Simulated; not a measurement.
# Te2As (built on the sites of a database entry of BiO2): from the cell to its phonons, part 2 of 2

How does Te2As (built on the sites of a database entry of BiO2) vibrate, and is this structure a minimum?

DFT LDA, scalar-relativistic, plane waves, PAW.

So far. Step 4 (Relaxing to small forces for the phonons): The forces vanish by symmetry and the pressure is -0.010 GPa, within the tolerances set. The cell now holds 27.81 Å³/atom. Step 5 (Linear response at the zone centre): Before it was imposed, the acoustic sum rule was missed by 4.4e-5 eV/Å². Small misses are needed for a sound result but don't prove that mesh and cutoff are converged. The lowest optical mode is real, 50.1 cm⁻¹. The relaxed cell has a = 6.936 Å (conventional setting).

The structure was built from a prototype and need not be the compound's stable phase.

## 6. The dispersion

Stability and thermal properties need the whole zone. Linear response on a 2×2×2 q mesh gives force constants as far as a supercell of that size would.

The input, input.yaml:

```yaml
crystal:
  lattice:
    - [0.0, 3.4682328996, 3.4682328996]
    - [3.4682328996, 0.0, 3.4682328996]
    - [3.4682328996, 3.4682328996, 0.0]
  atoms:
    - { symbol: As, position: [0.0, 0.0, 0.0] }
    - { symbol: Te, position: [0.75, 0.75, 0.75] }
    - { symbol: Te, position: [0.25, 0.25, 0.25] }
kpoints:
  mp_grid: { grid: [10, 10, 10] }
hamiltonian:
  xc: lda
scf:
  occupations: { method: methfessel_paxton, width: 0.15 }
output:
  eigenvalues: true
phonons:
  method: dfpt
  qmesh: [2, 2, 2]
  temperatures: { t_max: 1000, t_step: 50 }
  qpath:
    path:
      - [[0.0, 0.0, 0.0], [0.5, 0.0, 0.5], [0.625, 0.25, 0.625]]
      - [[0.375, 0.375, 0.75], [0.0, 0.0, 0.0], [0.5, 0.5, 0.5], [0.5, 0.25, 0.75], [0.5, 0.0, 0.5]]
    npoints: 10
```

Run with:

```sh
> dft run input.yaml --threads 8 --pin off --max-ram 14336MiB --backend cpu --events-out ev --progress --plain --runs-dir out
```

Numbers of over 12 decimals in the logs are rounded to 6 here.

Output:

```text
[...]
Crystal: 3 atoms, lattice volume = 83.436 Å³
Basis set: ecut = 420 eV, 1639 PW (Γ), exchange–correlation on 72×72×72 points (8 copies of the dense FFT grid, shifted against one another)
Bands: 29, of which v1, the nominal top of the filled ones, is band 24 counted from 1 (23 counted from 0)
Symmetry: 48 space group operations
k-points: 47 of 1000
[...]
SCF iter   1: F=—  HF=-18427.063825 eV  |F-HF|=—  |Δ(HF+E_count)|=         —  Δρ=6.42e-3  dr2=5.28e-2  ethr=1.77e-3  ⟨swp⟩=6.6  Hψ=5883  notcnv=0
[...]
SCF iter   9: F=-18427.046859 eV  HF=-18427.046859 eV  |F-HF|=3.64e-12  |Δ(HF+E_count)|=    0.00e0  S|Δr|=    0.00e0  Δρ=2.30e-8  dr2=3.15e-13  ethr=1.00e-12  ⟨swp⟩=9.4  Hψ=6391  notcnv=0
SCF 1 converged in 9 iterations: F = -18427.046859 eV  dr2 = 3.15e-13
[...]
phonons: the bands overlap, so this run is a metal and interpolates without the dipole-dipole term. If the crystal is really an insulator or semiconductor, its LO-TO splitting is missing
NSCF: frozen V_eff on 47 k-points
WARN: eigensolver did not converge in 2 slots of this pass, the one above among them; of largest residual over every band (k=29): 1 band(s) unlocked (lowest unlocked band 28, counted from 0; max residual 3.27e-4 eV among the unlocked bands, 3.27e-4 eV over every band); of lowest unlocked band (k=26): band 28
[...]
DFPT response loops at q = (0, 0, 0) (fractional): preconditioner auto → Kerker (q_TF=auto, 2.479 Å⁻¹) (partly filled bands, converged f_vac=0.054); β = 1.00, the filter's whole step (`scf.mixing.beta` (0.50) is not read by the response loops under this deck's `scf.mixing.preconditioner`; to damp them name `kerker` or `kerker_dos`, under which they read `scf.mixing.beta`, and type it under 1.00, their step now; both keys bind the ground state too); Broyden in place of MSR1
[...]
SCF converged after 9 iterations
[...]
Free energy (F): -18427.046859 eV
[...]
Internal energy: -18427.042062 eV  (E = F + TS)
E sigma→0 (E₀):  -18427.045659 eV
Entropy (-TS):   -0.004797 eV (-1.599 meV/atom)
Fermi energy:    10.090676 eV
[...]
--- Band table (eV; the first three rows and the last of 47) ---
  k-point 0: bands = [... 20 lower, 6.5760, 6.9472, 6.9472, 6.9472, 11.0469, 11.0469, 11.0469, 14.3117, ... 1 higher]
  k-point 1: bands = [... 20 lower, 6.3321, 7.1930, 7.1930, 7.8311, 10.9414, 10.9626, 10.9626, 14.6932, ... 1 higher]
  k-point 2: bands = [... 20 lower, 6.0765, 7.4542, 7.4542, 8.9371, 10.9034, 10.9272, 10.9272, 15.6255, ... 1 higher]
  k-point 46: bands = [... 20 lower, 7.2361, 7.3652, 10.6870, 10.8355, 11.2878, 11.8783, 12.0797, 15.8743, ... 1 higher]
--- Phonons (Γ-DFPT): 2 representative perturbations + reference (Σ response iterations 6) ---
  ASR residual: 4.795e-5 → 0.000e0 eV/Å²; symmetrization residual: 6.995e-7 eV/Å²
  ASR residual per site (eV/Å²): 4.79e-5 2.18e-5 2.18e-5
  Γ frequencies (cm⁻¹): 0.00 0.00 0.00 50.11 50.11 50.11 84.47 84.47 84.47
--- Phonons (arbitrary-q DFPT): 3 irreducible q on the 2×2×2 mesh ---
  q = [0.0000, 0.0000, 0.0000] (star 1, of the zone-centre solve; hermiticity 7.74e-7, symmetrization 2.30e-11): -0.00 0.00 0.00 50.11 50.11 50.11 84.47 84.47 84.47
  q = [0.0000, 0.0000, -0.5000] (star 4, 2 solved perturbations on 282 of 1000 k-point pairs; hermiticity 8.95e-6, symmetrization 3.28e-11): -51.25 -38.26 -38.26 25.66 25.66 49.34 49.34 75.05 91.95
  q = [0.0000, -0.5000, -0.5000] (star 3, 4 solved perturbations in 546 linear systems a pass and spin channel, the states on 171 of 1000 k-point pairs; hermiticity 3.12e-6, symmetrization 2.81e-12): -72.46 -61.19 -61.19 43.50 43.50 62.92 86.98 86.98 108.26
  sum rule: each row above includes the acoustic sum rule's correction from the zone centre's row sums; it moved no ω² by more than (0.42 cm⁻¹)²
  mesh force constants: q→R imaginary residual 1.12e-16; ASR residual 4.795e-5 → 0.000e0 eV/Å²; symmetrization residual 2.220e-15 eV/Å²
  interpolated dispersion: 62 rows × 9 modes
  density of states and harmonic sums: on the 16×16×16 q-mesh, interpolated from the force constants of a 2×2×2 supercell (no non-analytic term)
  largest difference from the sums on the solved wave vectors: F 1.44e-2 eV, S 4.14e-5 and C_V 1.54e-5 eV/K
  zero-point energy: 0.021617 eV/cell   skipped modes (ω ≤ 0): 431, of them read as no rigid motion or as one in doubt: 428 (3.178e0 modes/cell left out, lowest -72.46 cm⁻¹)   left out of the sums: 3.53e-1 of the cell's modes: C_V's classical limit lies that fraction below 3 k_B per atom; for a crystal, a wire or a layer, F and S can be off by more, and a phonons.interpolated_qmesh denser along its periods is the remedy for the sampling
```

Run time: 52 s. Hardware: 8 threads of Arm Neoverse V1, shared host; peak memory 1.8 GiB; 6.6 min of CPU time.

This step gave:

- sum-rule residual before enforcement: 4.79e-5 eV/Å²
- lowest frequency on the path: -72.46 cm⁻¹
- highest frequency on the path or at a solved wavevector: 108.3 cm⁻¹
- lowest mode on the q mesh (acoustic modes at Γ apart): -72.46 cm⁻¹

Frequencies (cm⁻¹) solved at each irreducible wavevector; negative means imaginary. Frequencies by wavevector, by row:

| q in reciprocal lattice units | star | mode 1 | mode 2 | mode 3 | mode 4 | mode 5 | mode 6 | mode 7 | mode 8 | mode 9 |
| --- | --- | --- | --- | --- | --- | --- | --- | --- | --- | --- |
| 0 0 0 | 1 | 0 | 0 | 0 | 50.1 | 50.1 | 50.1 | 84.5 | 84.5 | 84.5 |
| 0 0 -0.5 | 4 | -51.2 | -38.3 | -38.3 | 25.7 | 25.7 | 49.3 | 49.3 | 75 | 92 |
| 0 -0.5 -0.5 | 3 | -72.5 | -61.2 | -61.2 | 43.5 | 43.5 | 62.9 | 87 | 87 | 108.3 |

Interpolated from a 2×2×2 q mesh. Phonon branches along the path, in cm⁻¹:

```csv
point,branch 1,branch 2,branch 3,branch 4,branch 5,branch 6,branch 7,branch 8,branch 9
Γ,0,0,0,50,50,50,84,84,84
halfway,-36,-36,22,29,29,53,76,84,84
X,-72,-61,-61,44,44,63,87,87,108
halfway,-70,-60,-59,37,39,62,85,88,106
U,-62,-55,-53,16,27,61,78,88,101
jump to K,-62,-55,-53,16,27,61,78,88,101
halfway,-37,-20,12,13,47,48,67,71,87
Γ,0,0,0,50,50,50,84,84,84
halfway,2,6,6,33,33,57,67,67,86
L,-51,-38,-38,26,26,49,49,75,92
halfway,-53,-48,-36,-28,-9,63,64,85,94
W,-61,-47,-46,-27,-27,71,71,94,98
halfway,-66,-61,-54,25,36,63,82,89,104
X,-72,-61,-61,44,44,63,87,87,108
```

The phonon branches as a text plot (rows in cm⁻¹):

```
    105 |         *********                                 *****
     97 |        *         **                        *******
     89 |       * ********** ****            ********  *** ******
     82 |*********     ***  ***  ************       ***      **
     74 |  *   *          **   ***  *     **   *****      ***
     67 |   ***             ***** **        ***       **** ***
     59 |        **************  *          ***     ***       ***
     52 |********              *     ****      *****
     44 | ***     *****         ******   ***                   **
     37 |       **     **      *  ***     **                  *
     29 |  **  *        ***      *  *    * *******           **
     22 |    ***         * * **   **              **        *
     14 | ***             * *   ******  ****       **        *
      7 | *                          *  *   *        *
     -1 |*                            **    *
     -8 |                      *                      *
    -16 |    **            *                        *  *   *
    -24 |                   ******           *       *  *** *
    -31 |                    ***             ***      ****
    -39 |      **           *** *             * *********  *
    -46 |       *          *****               *    ******* *
    -54 |        *      *****                   ********   * **
    -61 |         *********                             *********
    -69 |         *******                                     ***
         Γ           X  U|K            Γ         L        W     X
```

Tetrahedra on a 16×16×16 mesh, mean over bins of 2 cm-1. Interpolated from a 2×2×2 q mesh. The phonon density of states by wavenumber; read off at these points:

wavenumber (cm⁻¹), phonon density of states (1/cm⁻¹/cell) and a bar:
```
    -73.0      0.000 
    -69.0      0.007 #
    -63.0      0.014 ###
    -59.0      0.068 ##############
    -53.0      0.093 ###################
    -51.0      0.130 ###########################
    -49.0      0.115 ########################
    -43.0      0.071 ###############
    -39.0      0.059 ############
    -33.0      0.037 ########
    -29.0      0.042 #########
    -23.0      0.037 ########
    -19.0      0.029 ######
    -13.0      0.022 #####
     -9.0      0.019 ####
     -5.0      0.019 ####
      1.0      0.019 ####
      5.0      0.021 ####
     11.0      0.032 #######
     15.0      0.044 #########
     21.0      0.051 ###########
     25.0      0.065 #############
     27.0      0.070 ###############
     31.0      0.053 ###########
     35.0      0.037 ########
     41.0      0.033 #######
     45.0      0.016 ###
     49.0      0.048 ##########
     55.0      0.054 ###########
     59.0      0.061 #############
     63.0      0.097 ####################
     65.0      0.072 ###############
     69.0      0.063 #############
     75.0      0.071 ###############
     79.0      0.074 ###############
     85.0      0.138 #############################
     87.0      0.144 ##############################
     89.0      0.101 #####################
     95.0      0.062 #############
     99.0      0.035 #######
    105.0      0.012 ##
    109.0      0.000
```

Phonopy on the run's constants, 15x15x15 mesh, Gaussian sigma 2.0 cm-1. Interpolated from a 2×2×2 q mesh. Table of partial phonon density of states by wavenumber; read off at these points; values in 1/cm⁻¹/cell:

```csv
wavenumber (cm⁻¹),As,Te
-80.0,0,0
-75.0,0,3.9e-4
-70.0,1.3e-5,0.00567
-65.0,0.00174,0.0117
-60.0,0.0364,0.0183
-55.0,0.0546,0.0273
-50.0,0.0694,0.0444
-45.0,0.0497,0.0216
-40.0,0.0448,0.0205
-35.0,0.0361,0.0158
-30.0,0.0279,0.0162
-25.0,0.0208,0.0207
-20.0,0.0191,0.0145
-15.0,0.0154,0.0150
-10.0,0.0106,0.0135
-5.0,0.00235,0.00624
0.0,5.7e-4,0.00191
5.0,0.00186,0.00558
10.0,0.0137,0.0217
11.3,0.0143,0.0271
15.0,0.0124,0.0321
20.0,0.0128,0.0494
21.5,0.0116,0.0521
25.0,0.0111,0.0511
30.0,0.0112,0.0428
35.0,0.00689,0.0355
40.0,0.00799,0.0243
45.0,0.00975,0.0143
50.0,0.0135,0.0378
55.0,0.0142,0.0409
60.0,0.0256,0.0553
61.0,0.0275,0.0583
65.0,0.0153,0.0589
70.0,0.00692,0.0559
75.0,0.00513,0.0627
80.0,0.00438,0.0722
85.0,0.0107,0.111
86.5,0.0135,0.116
90.0,0.0155,0.0808
91.6,0.0159,0.0679
95.0,0.0102,0.0526
100.0,0.00180,0.0290
105.0,1.9e-4,0.0118
110.0,5.4e-6,0.00123
115.0,0,0
```

Symmetry leaves 3 wavevectors to solve. The lowest mode among them, the acoustic zeros apart, lies at q = (0, -0.5, -0.5) and is imaginary, 72.5i cm⁻¹, so the energy falls along it.

## 7. Another isotope

An isotope changes the mass and not the force constants, so no new electronic calculation is needed; the shifts show which modes move this element.

The same force constants with the mass of Te changed from 127.600 to 129.906 u (phonopy, no LO-TO term). Both lists are sorted by frequency; levels can cross, so a row need not hold one and the same mode. Modes under 3 cm⁻¹ are left out. Isotope shifts, by row:

```
          q  rank  natural mass (cm⁻¹)  changed mass (cm⁻¹)
      0 0 0     4                50.11                50.01
      0 0 0     5                50.11                50.01
      0 0 0     6                50.11                50.01
      0 0 0     7                84.47                83.72
      0 0 0     8                84.47                83.72
      0 0 0     9                84.47                83.72
   0 0 -0.5     1               -51.25               -51.04
   0 0 -0.5     2               -38.26               -38.26
   0 0 -0.5     3               -38.26               -38.26
   0 0 -0.5     4                25.66                25.43
   0 0 -0.5     5                25.66                25.43
   0 0 -0.5     6                49.34                 48.9
   0 0 -0.5     7                49.34                 48.9
   0 0 -0.5     8                75.05                74.38
   0 0 -0.5     9                91.95                91.49
0 -0.5 -0.5     1               -72.46               -71.81
0 -0.5 -0.5     2               -61.19               -61.14
0 -0.5 -0.5     3               -61.19               -61.14
0 -0.5 -0.5     4                 43.5                43.11
0 -0.5 -0.5     5                 43.5                43.11
0 -0.5 -0.5     6                62.92                62.92
0 -0.5 -0.5     7                86.98                86.28
0 -0.5 -0.5     8                86.98                86.28
0 -0.5 -0.5     9                108.3                107.3
```

A mode of this element alone would shift by -0.89 %. The highest zone-centre frequency without the field goes from 84.5 to 83.7 cm⁻¹ (-0.9 %). The product of the frequency ratios over all optical modes at Γ is 0.968; the product rule, (m/m′)^(3k/2) (M′/M)^(3/2) with k = 2 such atoms and M the mass of the cell, gives 0.968.

## 8. Results

```json
{
 "space group after relaxation (within 0.01 Å)": "Fm-3m",
 "volume per atom": "27.8 Å³",
 "electronic character": "no gap on this mesh",
 "highest optical mode at the zone centre (no LO-TO term)": "84.5 cm⁻¹",
 "lowest optical zone-centre mode": "50.1 cm⁻¹",
 "lowest mode on the q mesh (acoustic modes at Γ apart)": "-72.5 cm⁻¹",
 "highest frequency on the path or at a solved wavevector": "108 cm⁻¹",
 "imaginary modes on the 2×2×2 q mesh": "yes"
}
```

In words: Modes are clearly imaginary (beyond 10i cm⁻¹) at 2 of the 3 irreducible wavevectors, most at q = (0, -0.5, -0.5) (72.5i cm⁻¹), so this structure is not a minimum of the energy. The optical modes at Γ span 50 to 84 cm⁻¹. The highest mode in this list at Γ, 84.5 cm⁻¹, is mostly motion of Te (100 % of the kinetic energy). With no gap, or one that is small against the smearing, the frequencies hang on the k mesh and the smearing, most of all near Kohn anomalies. The phonon runs are without spin polarisation, although the cell has an odd electron count. Spin-orbit coupling is left out, which can matter for the heavy elements here. A phonon run warned that its eigensolver left some bands unconverged in a pass. The starting cell was built on a prototype and not taken from a measurement, so the phase need not exist. These are harmonic frequencies at zero temperature: anharmonic shifts, linewidths and thermal expansion are left out.

[Logs are printed without paths, hosts, clocks, repeated set-up lines and the standing remarks that a program may print on its own settings, such as how far it seeks lower states.]

[Hosts, paths, dates, database ids (printed as entryN), source tags and the programs' standing remarks are cut or masked in the printed files.]
